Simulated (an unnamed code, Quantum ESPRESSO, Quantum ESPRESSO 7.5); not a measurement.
# Thickness dependence of 1T-CaI2

Aim: screening, gap and ionisation potential of 1T-CaI2 against the number of layers.

Program: Quantum ESPRESSO 7.5. Level of theory: plane-wave DFT, vdW-DF-cx, GBRV ultrasoft pseudopotentials made under PBE (geometry by the unnamed code with PAW datasets; geometry under PBE and PBE-D3(BJ)). Results are calculated unless marked as measured.

## 1. The starting structure

The cell holds 3 atoms: 2 I and 1 Ca. Its edges and angles: a = 4.550 Å, b = 4.550 Å, c = 20.224 Å, α = 90.0°, β = 90.0°, γ = 120.0°. It derives from CaI2. Vacuum lies along c.

This sheet is a model structure: its symmetry is held, and its stability is not tested here.

## 2. Geometry from the unnamed code, 1 layer

A relaxation in the unnamed code fixes the structure of this slab for the runs on it.

input.yaml

```yaml
crystal:
  lattice:
    - [4.55, 0.0, 0.0]
    - [-2.275, 3.9404155872, 0.0]
    - [0.0, 0.0, 20.2235946809]
  atoms:
    - { symbol: I, position: [0.6666666667, 0.3333333333, 0.420301145] }
    - { symbol: Ca, position: [0.0, 0.0, 0.5] }
    - { symbol: I, position: [0.3333333333, 0.6666666667, 0.579698855] }
kpoints:
  mp_grid: { grid: [6, 6, 1] }
hamiltonian:
  xc: pbe
scf:
  occupations: { method: fermi_dirac, width: 0.05 }
  convergence: { dr2_threshold: 1.0e-08 }
efield:
  axis: 3
  dipole_correction: true
  ramp_position: 0.97
  ramp_width: 0.04
relax:
  f_tol: 0.01
  cell: { fix: [c, alpha, beta] }
output:
  write_potential: true
  write_density: true
  volumetric_format: npy
```

Started as:

```sh
$ dft run input.yaml --threads 4 --pin off --max-ram 8192MiB --backend cpu --events-out ev --progress --plain --runs-dir out
```

Numbers of over 12 decimals in the logs are rounded to 6 here.

The log of the run:

```text
Warning: relax.cell: scf.convergence.dr2_threshold = 1e-8 eV is looser than the 3e-10 eV advised for a relaxation that steers and ends on the stress (1e-10 eV for each atom of the cell: 3). What an SCF threshold leaves in a stress goes as its square root, and in the free energy as the threshold itself, and one threshold admits the most on a small cell: [figures from the program's tests cut] Set scf.convergence.dr2_threshold to 3e-10 eV or tighter. The threshold is an SCF's pass mark: one that does not reach it within its budget of iterations ends unconverged, or closes short of it on a stop that the run arms, and scf.convergence.dr2_threshold's page says what that costs each kind of run
Engine: dft, aarch64-unknown-linux-gnu
Pseudopotentials: kind: paw
Pseudopotential: I, paw, valence charge 17, recommended cutoff 420 eV (normal), I.paw
Pseudopotential: Ca, paw, valence charge 10, recommended cutoff 420 eV (normal), Ca.paw
Functional definition: PBE
  parameter kappa = 0.804
  parameter beta = 0.066725
  exchange = pbe_x(kappa = kappa, mu = beta*pi^2/3)
  correlation = pbe_c(beta = beta)
Crystal: 3 atoms, lattice volume = 362.587 Å³
Basis set: ecut = 420 eV, 7129 PW (Γ), exchange–correlation on 64×64×288 points (8 copies of the dense FFT grid, shifted against one another)
Bands: 27, of which v1, the nominal top of the filled ones, is band 22 counted from 1 (21 counted from 0)
Symmetry: 6 space group operations
k-points: 7 of 36 (time reversal used)
Non-local potential: I, projectors of the file, l = 0: 2, l = 1: 2, l = 2: 2, l = 3: 2
Non-local potential: Ca, projectors of the file, l = 0: 3, l = 1: 2, l = 2: 2
PAW form: soft (Blöchl's): semilocal exchange-correlation on the pseudo side does not see the compensation charge
PAW one-centre angular grid: I, 590 points (default); XC on 64 Gauss nodes
PAW one-centre angular grid: Ca, 110 points (default); XC on 64 Gauss nodes
Initial density: superposition of atomic densities (neutral atoms: chi_scale 0, normalization atom), corrected by the library's trained network
Initial wavefunctions: pseudopotential atomic-orbital guess
Functional: x = pbe(κ = 0.804, μ = 0.219515), c = pbe(β = 0.066725)
SCF iter   1: F=—  HF=-16847.535381 eV  |F-HF|=—  |Δ(HF+E_count)|=         —  Δρ=4.80e-4  dr2=3.77e-3  ethr=1.77e-3  p=0.000 e·Å  D=1.90e-5 V/Å  ΔV_dip=-0.00 eV  dr2_dipole=4.88e-10  V_vac-E_F(+/−)=4.66/4.66 eV  ⟨swp⟩=16.1  Hψ=1514  notcnv=0
efield: sawtooth ramp at fractional position 0.9700 (set: `efield.ramp_position`, or a place that a band, a saddle search or an elastic batch's reference lends), width 0.0400; the density the first Hamiltonian is built on has a dipole p = 0.000 e·Å; the dipole correction subtracts the counter field D = 1.90e-5 V/Å, which shifts the + side's vacuum level by -0.00 eV against the − side's; the planar-averaged density in the ramp window peaks in size at 7.9e-6 e/Å³
preconditioner: auto → Resta (q_TF=auto, 1.920 Å⁻¹)  ε∞=1.8  [insulator: Δε(μ)=4.067 eV  Ē_g=8.849 eV  σ=0.050 eV  W_gap=1.00  n_scr=54 (ndim 8)  ℏωp=7.8 eV  f_vac=0.666  D(μ)=0.00/eV (n_scr^D=0)  ε∞_Penn≈1.8  vacuum switching on, ρ_ref=5.7e-3 e/Å³]
SCF iter   2: F=—  HF=-16847.539481 eV  |F-HF|=—  |Δ(HF+E_count)|=   4.10e-3  Δρ=5.52e-4  dr2=4.36e-3  ethr=8.58e-6  p=0.000 e·Å  D=2.29e-5 V/Å  ΔV_dip=-0.00 eV  dr2_dipole=4.02e-9  V_vac-E_F(+/−)=4.71/4.71 eV  ⟨swp⟩=3.0  Hψ=455  notcnv=0  defer=5
SCF iter   3: F=—  HF=-16847.538631 eV  |F-HF|=—  |Δ(HF+E_count)|=   8.51e-4  Δρ=2.56e-4  dr2=8.33e-4  ethr=8.58e-6  p=0.000 e·Å  D=1.21e-5 V/Å  ΔV_dip=-0.00 eV  dr2_dipole=3.84e-10  V_vac-E_F(+/−)=4.69/4.69 eV  ⟨swp⟩=2.0  Hψ=232  notcnv=0  defer=5
SCF iter   4: F=—  HF=-16847.538661 eV  |F-HF|=—  |Δ(HF+E_count)|=   3.04e-5  Δρ=8.99e-5  dr2=7.72e-5  ethr=1.89e-6  p=0.000 e·Å  D=7.18e-6 V/Å  ΔV_dip=-0.00 eV  dr2_dipole=4.33e-10  V_vac-E_F(+/−)=4.67/4.67 eV  ⟨swp⟩=3.0  Hψ=392  notcnv=0  defer=5
SCF iter   5: F=—  HF=-16847.538640 eV  |F-HF|=—  |Δ(HF+E_count)|=   2.12e-5  Δρ=3.51e-5  dr2=2.08e-5  ethr=1.76e-7  p=-0.000 e·Å  D=-1.32e-6 V/Å  ΔV_dip=0.00 eV  dr2_dipole=3.38e-10  V_vac-E_F(+/−)=4.67/4.67 eV  ⟨swp⟩=2.3  Hψ=255  notcnv=0  defer=5
SCF iter   6: F=—  HF=-16847.538636 eV  |F-HF|=—  |Δ(HF+E_count)|=   3.65e-6  Δρ=1.32e-5  dr2=2.89e-6  ethr=4.73e-8  p=0.000 e·Å  D=6.84e-6 V/Å  ΔV_dip=-0.00 eV  dr2_dipole=4.35e-10  V_vac-E_F(+/−)=4.68/4.68 eV  ⟨swp⟩=2.0  Hψ=224  notcnv=0  defer=5
SCF iter   7: F=—  HF=-16847.538757 eV  |F-HF|=—  |Δ(HF+E_count)|=   1.21e-4  Δρ=3.23e-6  dr2=2.12e-7  ethr=6.56e-9  p=-0.000 e·Å  D=-5.37e-6 V/Å  ΔV_dip=0.00 eV  dr2_dipole=1.53e-9  V_vac-E_F(+/−)=4.68/4.68 eV  ⟨swp⟩=2.0  Hψ=229  notcnv=0  defer=6
SCF iter   8: F=—  HF=-16847.538757 eV  |F-HF|=—  |Δ(HF+E_count)|=   4.36e-8  Δρ=1.39e-6  dr2=3.62e-8  ethr=4.81e-10  p=0.000 e·Å  D=1.53e-5 V/Å  ΔV_dip=-0.00 eV  dr2_dipole=3.77e-9  V_vac-E_F(+/−)=4.68/4.68 eV  ⟨swp⟩=2.0  Hψ=224  notcnv=0  defer=6
SCF iter   9: F=-16847.538757 eV  HF=-16847.538757 eV  |F-HF|=5.17e-9  |Δ(HF+E_count)|=   8.17e-9  Δρ=5.50e-7  dr2=5.91e-9  ethr=2.27e-11  p=0.000 e·Å  D=2.47e-6 V/Å  ΔV_dip=-0.00 eV  dr2_dipole=1.76e-12  V_vac-E_F(+/−)=4.68/4.68 eV  ⟨swp⟩=9.0  Hψ=1094  notcnv=0
SCF 1 converged in 9 iterations: F = -16847.538757 eV  dr2 = 5.91e-9
  greatest PAW one-centre occupation: 0.999 electrons in one spin orbital (limit 2), on the I atom at site 2 (counted from 0), in its partial waves of l = 2
relax step   1: F+E_penalty+E_count = -16847.53875734 eV  Δ(F+E_penalty+E_count) = +0.000e0 eV  max|allowed force component| = 5.388e-1 eV/Å  Δτ_max = 0.0000 Å  P = +0.620 GPa  Ω = 362.587 Å³  fix = [c, alpha, beta]  reactions: c +0.767 GPa  (9 SCF iters, accepted)
Crystal: 3 atoms, lattice volume = 360.788 Å³
Basis set: ecut = 420 eV, 7057 PW (Γ), exchange–correlation on 64×64×288 points (8 copies of the dense FFT grid, shifted against one another)
Initial density: handed on by an earlier stage of this run
Initial wavefunctions: those handed on with the density
iter 1 solved again at ethr=2.25e-4 eV; its pass at ethr=3.10e-3 eV (dr2=9.91e-2 eV) is discarded
SCF iter   1: F=—  HF=-16847.629439 eV  |F-HF|=—  |Δ(HF+E_count)|=         —  Δρ=3.08e-3  dr2=8.53e-2  ethr=2.25e-4  p=-0.000 e·Å  D=-5.96e-6 V/Å  ΔV_dip=0.00 eV  dr2_dipole=1.13e-10  V_vac-E_F(+/−)=4.66/4.66 eV  ⟨swp⟩=1.9  Hψ=1167  notcnv=0
[...]
SCF iter   2: F=—  HF=-16847.616632 eV  |F-HF|=—  |Δ(HF+E_count)|=   8.81e-4  Δρ=3.22e-4  dr2=2.98e-4  ethr=8.77e-6  p=-0.000 e·Å  D=-6.73e-6 V/Å  ΔV_dip=0.00 eV  dr2_dipole=1.69e-10  V_vac-E_F(+/−)=4.77/4.77 eV  ⟨swp⟩=2.1  Hψ=279  notcnv=0
SCF iter   3: F=—  HF=-16847.616598 eV  |F-HF|=—  |Δ(HF+E_count)|=   3.36e-5  Δρ=1.69e-4  dr2=6.78e-5  ethr=6.77e-7  p=-0.000 e·Å  D=-3.19e-6 V/Å  ΔV_dip=0.00 eV  dr2_dipole=2.00e-11  V_vac-E_F(+/−)=4.78/4.78 eV  ⟨swp⟩=3.0  Hψ=348  notcnv=0
SCF iter   4: F=—  HF=-16847.616599 eV  |F-HF|=—  |Δ(HF+E_count)|=   6.83e-7  Δρ=7.23e-5  dr2=1.63e-5  ethr=1.54e-7  p=-0.000 e·Å  D=-6.45e-6 V/Å  ΔV_dip=0.00 eV  dr2_dipole=1.07e-10  V_vac-E_F(+/−)=4.78/4.78 eV  ⟨swp⟩=1.0  Hψ=189  notcnv=0
SCF iter   5: F=—  HF=-16847.616596 eV  |F-HF|=—  |Δ(HF+E_count)|=   2.12e-6  Δρ=1.43e-5  dr2=7.60e-7  ethr=3.70e-8  p=-0.000 e·Å  D=-2.84e-6 V/Å  ΔV_dip=0.00 eV  dr2_dipole=4.05e-11  V_vac-E_F(+/−)=4.78/4.78 eV  ⟨swp⟩=2.0  Hψ=241  notcnv=0
SCF iter   6: F=—  HF=-16847.616715 eV  |F-HF|=—  |Δ(HF+E_count)|=   1.19e-4  Δρ=2.36e-6  dr2=2.00e-8  ethr=1.73e-9  p=-0.000 e·Å  D=-7.78e-6 V/Å  ΔV_dip=0.00 eV  dr2_dipole=3.04e-10  V_vac-E_F(+/−)=4.79/4.79 eV  ⟨swp⟩=2.0  Hψ=262  notcnv=0
SCF iter   7: F=-16847.616715 eV  HF=-16847.616715 eV  |F-HF|=3.42e-10  |Δ(HF+E_count)|=   9.05e-9  Δρ=4.58e-7  dr2=1.40e-9  ethr=2.27e-11  p=-0.000 e·Å  D=-1.19e-6 V/Å  ΔV_dip=0.00 eV  dr2_dipole=1.99e-10  V_vac-E_F(+/−)=4.79/4.79 eV  ⟨swp⟩=9.1  Hψ=1137  notcnv=0
SCF 3 converged in 7 iterations: F = -16847.616715 eV  dr2 = 1.40e-9
relax step   3: F+E_penalty+E_count = -16847.61671516 eV  Δ(F+E_penalty+E_count) = -5.576e-3 eV  max|allowed force component| = 8.452e-3 eV/Å  Δτ_max = 0.0406 Å  P = -0.012 GPa  Ω = 361.536 Å³  energy of the carried Pulay correction = +2.636e-5 eV  fix = [c, alpha, beta]  reactions: c -0.013 GPa  (7 SCF iters, accepted)
Initial wavefunctions: pseudopotential atomic-orbital guess (no wavefunctions were taken with the density)
iter 1 solved again at ethr=1.64e-5 eV; its pass at ethr=3.10e-3 eV (dr2=7.21e-3 eV) is discarded
SCF iter   1: F=—  HF=-16847.616582 eV  |F-HF|=—  |Δ(HF+E_count)|=         —  Δρ=1.62e-6  dr2=2.76e-8  ethr=1.64e-5  p=-0.000 e·Å  D=-1.19e-6 V/Å  ΔV_dip=0.00 eV  dr2_dipole=1.25e-10  V_vac-E_F(+/−)=4.79/4.79 eV  ⟨swp⟩=3.6  Hψ=1882  notcnv=0
efield: sawtooth ramp at fractional position 0.9700 (set: `efield.ramp_position`, or a place that a band, a saddle search or an elastic batch's reference lends), width 0.0400; the density the first Hamiltonian is built on has a dipole p = -0.000 e·Å; the dipole correction subtracts the counter field D = -1.19e-6 V/Å, which shifts the + side's vacuum level by +0.00 eV against the − side's; the planar-averaged density in the ramp window peaks in size at 8.0e-6 e/Å³
eigensolver tolerance schedule: the retry pair's looser diagonalisation over-reported the residual by 261369.87 of it (diagonalisation noise at an unbounded share of the residual, at the tolerance the schedule requests for it); recorded, not acted on — ethr = c·dr2/N_el stays at c = 1.0e-1
preconditioner: auto → Resta (q_TF=auto, 1.921 Å⁻¹)  ε∞=1.8  [insulator: Δε(μ)=3.922 eV  Ē_g=8.669 eV  σ=0.050 eV  W_gap=1.00  n_scr=54 (ndim 8)  ℏωp=7.8 eV  f_vac=0.651  D(μ)=0.00/eV (n_scr^D=0)  ε∞_Penn≈1.8  vacuum switching on, ρ_ref=5.5e-3 e/Å³]
SCF iter   2: F=—  HF=-16847.616695 eV  |F-HF|=—  |Δ(HF+E_count)|=   1.12e-4  Δρ=1.36e-6  dr2=2.83e-8  ethr=6.27e-11  p=-0.000 e·Å  D=-4.37e-6 V/Å  ΔV_dip=0.00 eV  dr2_dipole=2.74e-12  V_vac-E_F(+/−)=4.79/4.79 eV  ⟨swp⟩=4.6  Hψ=507  notcnv=0
SCF iter   3: F=-16847.616695 eV  HF=-16847.616695 eV  |F-HF|=3.35e-9  |Δ(HF+E_count)|=   4.90e-9  Δρ=6.62e-7  dr2=5.05e-9  ethr=2.27e-11  p=-0.000 e·Å  D=-4.13e-6 V/Å  ΔV_dip=0.00 eV  dr2_dipole=1.44e-13  V_vac-E_F(+/−)=4.79/4.79 eV  ⟨swp⟩=10.0  Hψ=1308  notcnv=0
SCF 4 converged in 3 iterations: F = -16847.616695 eV  dr2 = 5.05e-9
relax step   4: F+E_penalty+E_count = -16847.61669451 eV  Δ(F+E_penalty+E_count) = +2.065e-5 eV  max|allowed force component| = 8.491e-3 eV/Å  Δτ_max = 0.0000 Å  P = -0.012 GPa  Ω = 361.536 Å³  fix = [c, alpha, beta]  reactions: c -0.013 GPa  stress off target by 1.15e-2 GPa on what of the cell is left free  SCF on the basis re-selected at this cell (its energy is not comparable with the rows above)  (3 SCF iters)
basis re-selected at this cell: Δ(F+E_penalty+E_count) = +2.065e-5 eV, ΔP = -0.000 GPa vs the last step (what re-selecting the basis moved, of the pressure what is left beyond the Pulay correction that the steps carried, after the strain that the cell walked since its last selection, with what the two solves' SCF thresholds leave and, on support functions, any second-order correction that the steps lacked; it is no m [...]
WARN: The output density's exchange-correlation potential varies sharply where the density is thin. Do not read a vacuum level from v_tot or v_xc, or from such a field of the output density. On a cell that repeats whose density bears no net charge and no dipole along the vacuum's axis use v_es (v_loc + v_h of the components); under efield.dipole_correction with no amplitude use v_es + v_field, which holds any externa [...]
SCF converged after 3 iterations
Free energy (F): -16847.616695 eV
Harris-Foulkes:  -16847.616695 eV  (|F-HF|=3.35e-9)
Internal energy: -16847.616695 eV  (E = F + TS)
E sigma→0 (E₀):  -16847.616695 eV
Fermi energy:    -1.217024 eV
Dipole field:    D = -0.000004 V/Å  (p = -0.000007 e·Å, saw-weighted, corrected)
Work function:   Φ+ = 4.7852 eV   Φ− = 4.7851 eV
Levels:          The Fermi level and band energies are counted from a zero that moves with the ramp; work functions are not
--- Per-component energies (eV) ---
  E_band       = -1259.871734
  E_kinetic    = 654.299459
  E_local      = -22068.655311  (includes V_loc(G=0)·N_el)
  E_nonlocal   = -117.204323
  E_hartree    = 10799.764953
  E_xc         = -393.146213
  E_vxc        = -428.027785  (∫ρ·V_xc dr)
  E_paw        = -10492.055011  (= ΣΔE_a)
  E_vpaw       = -899.811228  (= ΣTr[D̂ρ^β])
  E_aug_tail   = -0.000019  (compensation charges beyond the density's cutoff)
  E_efield     = 0.000000  (sawtooth field / dipole correction)
  E_vefield    = 0.000033  (∫n·V_field dr)
  E_ewald      = 4769.379770
  E_smearing   = -0.000000  (= −TS)
  E_closure    = -0.000000  (closes the sum)
  Σ components = -16847.616695   (vs F -16847.616695, Δ=0.00e0)
--- Forces (eV/Å), atoms counted from 1 ---
  atom   1  I      0.00000000    -0.00000000     0.00845840
  atom   2  Ca     0.00000000     0.00000000     0.00003217
  atom   3  I      0.00000000     0.00000000    -0.00849081
  max |Σ_I F_I| component: 2.32e-7 eV/Å
--- Stress (GPa, compression-positive) ---
       -0.011495      -0.000000      -0.000000
       -0.000000      -0.011495      -0.000000
       -0.000000      -0.000000      -0.013297
  P = ⅓ Tr σ = -0.0121 GPa (-0.121 kbar)
--- Band table (eV; the first three rows and the last of 7) ---
  k-point 0: bands = [... 18 lower, -3.7948, -3.4708, -3.1702, -3.1702, 1.3327, 1.4791, 1.4791, 1.8740, ... 1 higher]
  k-point 1: bands = [... 18 lower, -3.8186, -3.7113, -3.3505, -3.3246, 1.2327, 1.7339, 1.8174, 2.1017, ... 1 higher]
  k-point 2: bands = [... 18 lower, -4.1276, -3.8516, -3.6117, -3.5156, 0.8926, 2.1252, 2.1845, 2.5278, ... 1 higher]
  k-point 6: bands = [... 18 lower, -4.6946, -4.1541, -3.8063, -3.8063, 1.7498, 1.9434, 1.9434, 2.7885, ... 1 higher]
--- Relaxed structure (3 steps of the walk, 3 accepted, 1 SCFs on fresh bases) ---
  F+E_penalty+E_count = -16847.61669451 eV   max|allowed force component| = 8.491e-3 eV/Å   (the final SCF, on the basis selected at the relaxed cell)
  cell:  # Å, volume = 361.5362 Å³
    - [4.543405, 0, 0]
    - [-2.271702, 3.934704, 0]
    - [0, 0, 20.2235946809]
  atoms:
    - { symbol: I, position: [0.666667, 0.333333, 0.412701] }
    - { symbol: Ca, position: [0, 0, 0.500000] }
    - { symbol: I, position: [0.333333, 0.666667, 0.587299] }
```

Wall time 6.7 s (4 threads of Arm Neoverse V1, shared host); peak memory 0.62 GiB; 25 s of CPU time.

Relaxation path:

```csv
step,energy less that of the first step (eV),largest force component (eV/Å),pressure (GPa),volume (Å³)
1,0.0000,0.5388,0.62,362.59
2,-0.0724,0.1364,-0.15,360.79
3,-0.0780,0.0085,-0.01,361.54
4*,-0.0779,0.0085,-0.01,361.54
```

Relaxation steps marked * repeat the geometry before them on a plane-wave basis chosen anew for their cell, so energy and pressure can jump there.

Forces are held to the 6 operations that the run works with; a distortion that breaks them can't arise in this run.

```csv
cell as run,before,after,change
a (Å),4.550,4.543,-0.1 %
b (Å),4.550,4.543,-0.1 %
```

The atoms that moved most (Å, along periodic axes as changes of fractional coordinates times the final cell, across vacuum about the mean position):

```csv
atom,dx,dy,dz,length
I3,0.000,0.000,0.154,0.154
I1,0.000,0.000,-0.154,0.154
```

The relaxed structure:

```xyz
3
Lattice="4.5434 0.0000 0.0000 -2.2717 3.9347 0.0000 0.0000 0.0000 20.2236" Properties=species:S:1:pos:R:3
I     2.2717    1.3116    8.3463
Ca    0.0000    0.0000   10.1118
I     0.0000    2.6231   11.8773
```

Read from the output:

- free energy: -16847.6167 eV
- Fermi energy: -1.217 eV
- gap by band count: 3.921 eV
- symmetry operations: 6
- dipole along the normal: -7.50e-6 e·Å
- vacuum level at the upper face over a Fermi level inside the gap: 4.785 eV
- vacuum level at the lower face over a Fermi level inside the gap: 4.785 eV

(Continued in part 2 of 7.)

[Logs are printed without paths, hosts, clocks, repeated set-up lines and the standing remarks that a program may print on its own settings, such as how far it seeks lower states.]

[Hosts, paths, dates, database ids (printed as entryN), source tags and the programs' standing remarks are cut or masked in the printed files.]

[Maps of the electrostatic potential energy from the unnamed code leave out the sawtooth potential of an applied field or a dipole correction, so their vacuum need not be flat; planar profiles and work functions include it.]
